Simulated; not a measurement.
## The perfect armchair germanene nanoribbon (N = 5, H edges)

What gap, if any, does the armchair germanene nanoribbon (N = 5, H edges) have, and how does it change under strain?

Program: an electronic-structure code. Level of theory: DFT PBE, plane waves, PAW; relaxation of a wire's period, in the first sound run; inputs show where later runs differ. Results are calculated unless marked as measured.

This is a report of a sequence of runs, with most program output left out.

### Step 1. The starting structure

The cell holds 14 atoms: 10 Ge and 4 H. Cell: a = 17.791 Å, b = 7.670 Å, c = 7.080 Å, α = 90.0°, β = 90.0°, γ = 90.0°. Vacuum lies along a and b. The structure's axis is c.

### Step 2. The relaxed wire

Band widths follow the bond lengths, so the wire is relaxed first. The atoms and the third cell vector are free; the box across stays fixed as vacuum. A Fermi-Dirac smearing is set since the result may be a metal. The pressure printed is a third of the stress's trace over the whole box, vacuum included; only the stress along the axis is relaxed.

The input, input.yaml:

```yaml
crystal:
  lattice:
    - [17.791, 0.0, 0.0]
    - [0.0, 7.67, 0.0]
    - [0.0, 0.0, 7.08]
  atoms:
    - { symbol: Ge, position: [0.270232048, 0.543676662, 0.0] }
    - { symbol: Ge, position: [0.499990909, 0.543676662, 0.0] }
    - { symbol: Ge, position: [0.729749771, 0.543676662, 0.0] }
    - { symbol: Ge, position: [0.270232048, 0.456323338, 0.333333333] }
    - { symbol: Ge, position: [0.499990909, 0.456323338, 0.333333333] }
    - { symbol: Ge, position: [0.729749771, 0.456323338, 0.333333333] }
    - { symbol: H, position: [0.196728683, 0.456323338, 0.439971751] }
    - { symbol: H, position: [0.803253135, 0.456323338, 0.439971751] }
    - { symbol: Ge, position: [0.385111478, 0.543676662, 0.5] }
    - { symbol: Ge, position: [0.61487034, 0.543676662, 0.5] }
    - { symbol: Ge, position: [0.385111478, 0.456323338, 0.833333333] }
    - { symbol: Ge, position: [0.61487034, 0.456323338, 0.833333333] }
    - { symbol: H, position: [0.196728683, 0.543676662, 0.893361582] }
    - { symbol: H, position: [0.803253135, 0.543676662, 0.893361582] }
kpoints:
  mp_grid: { grid: [1, 1, 12] }
scf:
  occupations: { method: fermi_dirac, width: 0.05 }
hamiltonian:
  xc: pbe
relax:
  cell: { fix: [a, b, alpha, beta, gamma] }
  max_steps: 45
  f_tol: 0.03
```

Launch:

```bash
dft run input.yaml --threads 4 --pin off --max-ram 16384MiB --backend cpu --events-out ev --progress --plain --runs-dir out
```

It took 65 s on 4 threads of Arm Neoverse V1, shared host; peak memory 2.1 GiB.

Relaxation path:

| step | energy less that of the first step (eV) | largest force component (eV/Å) | pressure (GPa) | volume (Å³) |
| --- | --- | --- | --- | --- |
| 1 | 0.0000 | 1.2311 | -0.38 | 966.12 |
| 2 | -0.4383 | 0.2823 | 0.11 | 954.63 |
| 3 | -0.4885 | 0.1245 | 0.05 | 956.70 |
| 4 | -0.5041 | 0.0872 | 0.04 | 959.45 |
| 5 | -0.5095 | 0.0477 | 0.07 | 957.19 |
| 6 | -0.5107 | 0.0177 | 0.08 | 957.14 |
| 7* | -0.5099 | 0.0178 | 0.08 | 957.14 |

Relaxation steps marked * repeat the geometry before them on a plane-wave basis chosen anew for their cell, so energy and pressure can jump there.

Forces are held to the 4 operations that the run works with; a distortion that breaks them can't arise in this run.

| cell as run | before | after | change |
| --- | --- | --- | --- |
| c (Å) | 7.080 | 7.014 | -0.9 % |

The atoms that moved most (Å, along periodic axes as changes of fractional coordinates times the final cell, across vacuum about the mean position):

| atom | dx | dy | dz | length |
| --- | --- | --- | --- | --- |
| H13 | 0.110 | -0.361 | 0.042 | 0.380 |
| H7 | 0.110 | 0.361 | -0.042 | 0.380 |
| H14 | -0.110 | -0.361 | 0.042 | 0.380 |
| H8 | -0.110 | 0.361 | -0.042 | 0.380 |
| Ge3 | -0.121 | 0.020 | 0.040 | 0.129 |
| Ge6 | -0.121 | -0.020 | -0.040 | 0.129 |
| Ge1 | 0.121 | 0.020 | 0.040 | 0.129 |
| Ge4 | 0.121 | -0.020 | -0.040 | 0.129 |

Numbers from this step:

* energy at zero smearing: -43006.6693 eV
* cell length along the wire: 7.014 Å

The cell's length comes to 7.014 Å with spin left out.

### Step 3. Bands of the perfect wire

This step: DFT PBE, plane waves, PAW; bands of a perfect wire.

At the relaxed period the bands are computed along the axis; those that cross an energy going forward count the channels that a perfect wire would open there.

The input, input.yaml:

```yaml
crystal:
  lattice:
    - [17.791, 0.0, 0.0]
    - [0.0, 7.67, 0.0]
    - [0.0, 0.0, 7.0142019082]
  atoms:
    - { symbol: Ge, position: [0.277036326, 0.546343751, 0.005747427] }
    - { symbol: Ge, position: [0.5, 0.540921458, 0.999038279] }
    - { symbol: Ge, position: [0.722963674, 0.546343751, 0.005747427] }
    - { symbol: Ge, position: [0.277036326, 0.453656249, 0.327585906] }
    - { symbol: Ge, position: [0.5, 0.459078542, 0.334295054] }
    - { symbol: Ge, position: [0.722963674, 0.453656249, 0.327585906] }
    - { symbol: H, position: [0.202915251, 0.503376593, 0.434044483] }
    - { symbol: H, position: [0.797084749, 0.503376593, 0.434044483] }
    - { symbol: Ge, position: [0.386650439, 0.546215481, 0.500632746] }
    - { symbol: Ge, position: [0.613349561, 0.546215481, 0.500632746] }
    - { symbol: Ge, position: [0.386650439, 0.453784519, 0.832700588] }
    - { symbol: Ge, position: [0.613349561, 0.453784519, 0.832700588] }
    - { symbol: H, position: [0.202915251, 0.496623407, 0.89928885] }
    - { symbol: H, position: [0.797084749, 0.496623407, 0.89928885] }
kpoints:
  mp_grid: { grid: [1, 1, 12] }
  band_path: { path: ["Γ", Z], npoints: 90 }
scf:
  occupations: { method: fermi_dirac, width: 0.05 }
hamiltonian:
  xc: pbe
output:
  dos: { e_range: [-5, 4] }
  write_potential: true
  write_density: true
  volumetric_format: npy
```

The job ended after 74 s (4 threads; peak memory 4.1 GiB; 4.8 min of CPU time).

Numbers from this step:

```
energy at zero smearing : -43006.6691 eV
band gap                : 0.04903 eV
```

The electronic bands at the labelled points (eV, zero at the Fermi level; v1 is the highest filled band, c1 the lowest empty one):

| point | v4 | v3 | v2 | v1 | c1 | c2 | c3 | c4 |
| --- | --- | --- | --- | --- | --- | --- | --- | --- |
| Γ | -0.99 | -0.96 | -0.77 | -0.02 | 0.02 | 0.58 | 1.12 | 1.54 |
| halfway | -1.36 | -1.29 | -0.98 | -0.79 | 0.76 | 0.97 | 1.19 | 1.73 |
| Z | -1.81 | -1.45 | -1.45 | -1.06 | 0.85 | 1.31 | 1.38 | 1.87 |

The gap is 0.0490 eV, with spin left out.

The path shows a direct gap of 0.05 eV (valence top at Γ, conduction bottom at Γ).

### Step 4. Strain along the wire, period over the relaxed period 0.96

This step: DFT PBE, plane waves, PAW; relaxation at a fixed period.

The period is set to 0.96 times the relaxed one and the atoms relax within it: strain changes bond lengths and angles, which shifts the bands against each other. Against the first PBE run of this kind, the mesh along the wire has 9 points against 12.

The cell differs from the one that the last finished run ended in (c 7.014 → 6.734 Å).

input.yaml, as its differences from that of step 3:

```diff
@@ -4,3 +4,3 @@
     - [0.0, 7.67, 0.0]
-    - [0.0, 0.0, 7.0142019082]
+    - [0.0, 0.0, 6.7336338319]
   atoms:
@@ -21,3 +21,3 @@
 kpoints:
-  mp_grid: { grid: [1, 1, 12] }
+  mp_grid: { grid: [1, 1, 9] }
   band_path: { path: ["Γ", Z], npoints: 90 }
@@ -27,6 +27,6 @@
   xc: pbe
+relax:
+  max_steps: 40
+  f_tol: 0.02
 output:
-  dos: { e_range: [-5, 4] }
-  write_potential: true
-  write_density: true
-  volumetric_format: npy
+  stress: true
```

Elapsed: 85 s, on 4 threads; peak memory 4 GiB; 5.5 min of CPU time.

Relaxation path:

| step | energy less that of the first step (eV) | largest force component (eV/Å) |
| --- | --- | --- |
| 1 | 0.0000 | 0.4837 |
| 2 | -0.1073 | 0.1098 |
| 3 | -0.1199 | 0.0323 |
| 4 | -0.1208 | 0.0097 |

The run keeps the 4 symmetry operations that it works with, so distortions that break them were not tested.

The atoms that moved most (Å):

| atom | dx | dy | dz | length |
| --- | --- | --- | --- | --- |
| H8 | 0.034 | 0.018 | 0.142 | 0.147 |
| H7 | -0.034 | 0.018 | 0.142 | 0.147 |
| H14 | 0.034 | -0.018 | -0.142 | 0.147 |
| H13 | -0.034 | -0.018 | -0.142 | 0.147 |
| Ge4 | -0.085 | 0.006 | 0.036 | 0.092 |
| Ge6 | 0.085 | 0.006 | 0.036 | 0.092 |
| Ge1 | -0.085 | -0.006 | -0.036 | 0.092 |
| Ge3 | 0.085 | -0.006 | -0.036 | 0.092 |

The relaxed structure:

```xyz
14
Lattice="17.7910 0.0000 0.0000 0.0000 7.6700 0.0000 0.0000 0.0000 6.7336" Properties=species:S:1:pos:R:3
Ge    4.8440    4.1847    0.0032
Ge    8.8955    4.1582    6.7062
Ge   12.9470    4.1847    0.0032
Ge    4.8440    3.4853    2.2414
Ge    8.8955    3.5118    2.2719
Ge   12.9470    3.4853    2.2414
H     3.5759    3.8786    3.0646
H    14.2151    3.8786    3.0646
Ge    6.8507    4.2017    3.3495
Ge   10.9403    4.2017    3.3495
Ge    6.8507    3.4683    5.6287
Ge   10.9403    3.4683    5.6287
H     3.5759    3.7914    5.9136
H    14.2151    3.7914    5.9136
```

Numbers from this step:

```
energy at zero smearing : -43006.5594 eV
band gap                : 0.1433 eV
```

The electronic bands at the labelled points (eV, zero at the Fermi level; v1 is the highest filled band, c1 the lowest empty one):

| point | v4 | v3 | v2 | v1 | c1 | c2 | c3 | c4 |
| --- | --- | --- | --- | --- | --- | --- | --- | --- |
| Γ | -1.09 | -0.80 | -0.71 | -0.07 | 0.07 | 0.62 | 1.14 | 1.91 |
| halfway | -1.38 | -1.29 | -1.05 | -0.80 | 0.73 | 0.94 | 1.22 | 1.72 |
| Z | -1.85 | -1.50 | -1.50 | -1.13 | 0.77 | 1.26 | 1.35 | 1.93 |

The gap is 0.143 eV, against 0.0490 eV under PBE at the relaxed period.

### Step 5. At a strained period, period over the relaxed period 0.98

The period is set to 0.98 times the relaxed one and the atoms relax within it: strain changes bond lengths and angles, which shifts the bands against each other. Against the first PBE run of this kind, the mesh along the wire has 9 points against 12.

The cell differs from the one that the last finished run ended in (c 6.734 → 6.874 Å).

input.yaml, as its differences from that of step 4:

```diff
@@ -4,3 +4,3 @@
     - [0.0, 7.67, 0.0]
-    - [0.0, 0.0, 6.7336338319]
+    - [0.0, 0.0, 6.8739178701]
   atoms:
```

It took 80 s on 4 threads; peak memory 4.1 GiB.

Step by step:

| step | energy less that of the first step (eV) | largest force component (eV/Å) |
| --- | --- | --- |
| 1 | 0.0000 | 0.1930 |
| 2 | -0.0240 | 0.0511 |
| 3 | -0.0269 | 0.0126 |

Forces are held to the 4 operations that the run works with; a distortion that breaks them can't arise in this run.

The atoms that moved most (Å):

| atom | dx | dy | dz | length |
| --- | --- | --- | --- | --- |
| H7 | -0.012 | 0.013 | 0.075 | 0.077 |
| H8 | 0.012 | 0.013 | 0.075 | 0.077 |
| H13 | -0.012 | -0.013 | -0.075 | 0.077 |
| H14 | 0.012 | -0.013 | -0.075 | 0.077 |
| Ge4 | -0.038 | 0.010 | 0.019 | 0.043 |
| Ge6 | 0.038 | 0.010 | 0.019 | 0.043 |
| Ge1 | -0.038 | -0.010 | -0.019 | 0.043 |
| Ge3 | 0.038 | -0.010 | -0.019 | 0.043 |

The relaxed structure:

```xyz
14
Lattice="17.7910 0.0000 0.0000 0.0000 7.6700 0.0000 0.0000 0.0000 6.8739" Properties=species:S:1:pos:R:3
Ge    4.8912    4.1808    0.0209
Ge    8.8955    4.1541    6.8577
Ge   12.8998    4.1808    0.0209
Ge    4.8912    3.4892    2.2704
Ge    8.8955    3.5159    2.3076
Ge   12.8998    3.4892    2.2704
H     3.5981    3.8739    3.0590
H    14.1929    3.8739    3.0590
Ge    6.8683    4.1983    3.4326
Ge   10.9227    4.1983    3.4326
Ge    6.8683    3.4717    5.7327
Ge   10.9227    3.4717    5.7327
H     3.5981    3.7961    6.1062
H    14.1929    3.7961    6.1062
```

The electronic bands at the labelled points (eV, zero at the Fermi level; v1 is the highest filled band, c1 the lowest empty one):

| point | v4 | v3 | v2 | v1 | c1 | c2 | c3 | c4 |
| --- | --- | --- | --- | --- | --- | --- | --- | --- |
| Γ | -1.04 | -0.88 | -0.75 | -0.05 | 0.05 | 0.59 | 1.14 | 1.74 |
| halfway | -1.38 | -1.30 | -1.02 | -0.80 | 0.75 | 0.96 | 1.21 | 1.74 |
| Z | -1.84 | -1.48 | -1.48 | -1.10 | 0.82 | 1.29 | 1.37 | 1.91 |

The gap is 0.0934 eV, against 0.0490 eV under PBE at the relaxed period.

### Step 6. Strain along the wire, period over the relaxed period 1.02

The period is set to 1.02 times the relaxed one and the atoms relax within it: strain changes bond lengths and angles, which shifts the bands against each other. Against the first PBE run of this kind, the mesh along the wire has 9 points against 12.

The cell differs from the one that the last finished run ended in (c 6.874 → 7.154 Å).

input.yaml, as its differences from that of step 5:

```diff
@@ -4,3 +4,3 @@
     - [0.0, 7.67, 0.0]
-    - [0.0, 0.0, 6.8739178701]
+    - [0.0, 0.0, 7.1544859464]
   atoms:
```

Elapsed: 88 s, on 4 threads; peak memory 4.2 GiB.

Step by step:

| step | energy less that of the first step (eV) | largest force component (eV/Å) |
| --- | --- | --- |
| 1 | 0.0000 | 0.1692 |
| 2 | -0.0196 | 0.0697 |
| 3 | -0.0232 | 0.0329 |
| 4 | -0.0237 | 0.0150 |

The run keeps the 4 symmetry operations that it works with, so distortions that break them were not tested.

The atoms that moved most (Å):

| atom | dx | dy | dz | length |
| --- | --- | --- | --- | --- |
| H14 | -0.015 | -0.007 | 0.074 | 0.076 |
| H13 | 0.015 | -0.007 | 0.074 | 0.076 |
| H8 | -0.015 | 0.007 | -0.074 | 0.076 |
| H7 | 0.015 | 0.007 | -0.074 | 0.076 |
| Ge1 | 0.040 | -0.007 | 0.016 | 0.044 |
| Ge3 | -0.040 | -0.007 | 0.016 | 0.044 |
| Ge4 | 0.040 | 0.007 | -0.016 | 0.044 |
| Ge6 | -0.040 | 0.007 | -0.016 | 0.044 |

Final coordinates:

```xyz
14
Lattice="17.7910 0.0000 0.0000 0.0000 7.6700 0.0000 0.0000 0.0000 7.1545" Properties=species:S:1:pos:R:3
Ge    4.9691    4.1835    0.0573
Ge    8.8955    4.1515    7.1570
Ge   12.8219    4.1835    0.0573
Ge    4.9691    3.4865    2.3276
Ge    8.8955    3.5185    2.3823
Ge   12.8219    3.4865    2.3276
H     3.6254    3.8681    3.0315
H    14.1656    3.8681    3.0315
Ge    6.8933    4.1888    3.5915
Ge   10.8977    4.1888    3.5915
Ge    6.8933    3.4812    5.9478
Ge   10.8977    3.4812    5.9478
H     3.6254    3.8019    6.5078
H    14.1656    3.8019    6.5078
```

The electronic bands at the labelled points (eV, zero at the Fermi level; # counts the bands kept):

| point | #14 | #15 | #16 | #17 | #18 | #19 | #20 | #21 |
| --- | --- | --- | --- | --- | --- | --- | --- | --- |
| Γ | -1.04 | -0.95 | -0.80 | 0.00 | 0.00 | 0.55 | 1.12 | 1.34 |
| halfway | -1.34 | -1.30 | -0.95 | -0.78 | 0.76 | 0.98 | 1.15 | 1.70 |
| Z | -1.78 | -1.43 | -1.42 | -1.03 | 0.88 | 1.32 | 1.38 | 1.78 |

The gap is 0.00631 eV, against 0.0490 eV under PBE at the relaxed period.

### Step 7. Strain along the wire, period over the relaxed period 1.04

The period is set to 1.04 times the relaxed one and the atoms relax within it: strain changes bond lengths and angles, which shifts the bands against each other. Against the first PBE run of this kind, the mesh along the wire has 9 points against 12.

The cell differs from the one that the last finished run ended in (c 7.154 → 7.295 Å).

input.yaml, as its differences from that of step 6:

```diff
@@ -4,3 +4,3 @@
     - [0.0, 7.67, 0.0]
-    - [0.0, 0.0, 7.1544859464]
+    - [0.0, 0.0, 7.2947699846]
   atoms:
```

It took 97 s on 4 threads; peak memory 4.3 GiB.

Step by step:

| step | energy less that of the first step (eV) | largest force component (eV/Å) |
| --- | --- | --- |
| 1 | 0.0000 | 0.2708 |
| 2 | -0.0672 | 0.1299 |
| 3 | -0.0804 | 0.0605 |
| 4 | -0.0825 | 0.0288 |
| 5 | -0.0835 | 0.0065 |

Forces are held to the 4 operations that the run works with; a distortion that breaks them can't arise in this run.

The atoms that moved most (Å):

| atom | dx | dy | dz | length |
| --- | --- | --- | --- | --- |
| H14 | -0.031 | -0.017 | 0.143 | 0.147 |
| H13 | 0.031 | -0.017 | 0.143 | 0.147 |
| H8 | -0.031 | 0.017 | -0.143 | 0.147 |
| H7 | 0.031 | 0.017 | -0.143 | 0.147 |
| Ge1 | 0.078 | -0.020 | 0.030 | 0.086 |
| Ge3 | -0.078 | -0.020 | 0.030 | 0.086 |
| Ge4 | 0.078 | 0.020 | -0.030 | 0.086 |
| Ge6 | -0.078 | 0.020 | -0.030 | 0.086 |

The relaxed structure:

```xyz
14
Lattice="17.7910 0.0000 0.0000 0.0000 7.6700 0.0000 0.0000 0.0000 7.2948" Properties=species:S:1:pos:R:3
Ge    5.0069    4.1707    0.0721
Ge    8.8955    4.1526    7.3048
Ge   12.7841    4.1707    0.0721
Ge    5.0069    3.4993    2.3595
Ge    8.8955    3.5174    2.4215
Ge   12.7841    3.4993    2.3595
H     3.6415    3.8781    3.0234
H    14.1495    3.8781    3.0234
Ge    6.9067    4.1908    3.6698
Ge   10.8843    4.1908    3.6698
Ge    6.9067    3.4792    6.0565
Ge   10.8843    3.4792    6.0565
H     3.6415    3.7919    6.7030
H    14.1495    3.7919    6.7030
```

The gap is 0.0379 eV, against 0.0490 eV under PBE at the relaxed period.

### Step 8. Strain along the wire, period over the relaxed period 1.06

The period is set to 1.06 times the relaxed one and the atoms relax within it: strain changes bond lengths and angles, which shifts the bands against each other. Against the first PBE run of this kind, the mesh along the wire has 9 points against 12.

The cell differs from the one that the last finished run ended in (c 7.295 → 7.435 Å).

input.yaml, as its differences from that of step 7:

```diff
@@ -4,3 +4,3 @@
     - [0.0, 7.67, 0.0]
-    - [0.0, 0.0, 7.2947699846]
+    - [0.0, 0.0, 7.4350540227]
   atoms:
```

The job ended after 1.8 min (4 threads; peak memory 4.4 GiB).

The gap is 0.0756 eV, against 0.0490 eV under PBE at the relaxed period.

### Step 9. Side by side

Times are for 4 threads of Arm Neoverse V1, shared host. The runs compared:

| no. | period over the relaxed period | free energy less the lowest (eV) | pressure (GPa) | band gap (eV) | time | memory (GiB) |
| --- | --- | --- | --- | --- | --- | --- |
| 1 | 0.96 | 0.08270 | 0.4005 | 0.1433 | 85 s | 4.0 |
| 2 | 0.98 | 0 | 0.2483 | 0.09336 | 80 s | 4.1 |
| 3 | 1.02 | 0.002322 | -0.07563 | 0.006309 | 88 s | 4.2 |
| 4 | 1.04 | 0.08224 | -0.2156 | 0.03794 | 97 s | 4.3 |
| 5 | 1.06 | 0.2114 | -0.3486 | 0.07556 | 1.8 min | 4.4 |

### Step 10. Summary of results

```
cell length, PBE           : 7.014 Å
gap, PBE                   : 0.0490 eV
gap, period scaled by 0.96 : 0.143 eV
gap, period scaled by 0.98 : 0.0934 eV
gap, period scaled by 1.02 : 0.00631 eV
gap, period scaled by 1.04 : 0.0379 eV
gap, period scaled by 1.06 : 0.0756 eV
```

Under PBE the cell's length is 7.01 Å, and a gap of 0.05 eV makes it a semiconductor. Strain matters: under PBE the gap goes from 0.05 eV to 0.143 eV at 0.96 times the period, 0.0934 eV at 0.98 times the period, 0.00631 eV at 1.02 times the period, 0.0379 eV at 1.04 times the period and 0.0756 eV at 1.06 times the period. Where the gap is under about 0.35 eV, the smearing of 0.05 eV partly fills the band edges in the SCF.

[Logs are printed without paths, hosts, clocks, repeated set-up lines and the standing remarks that a program may print on its own settings, such as how far it seeks lower states.]

[Hosts, paths, dates, database ids (printed as entryN), source tags and the programs' standing remarks are cut or masked in the printed files.]
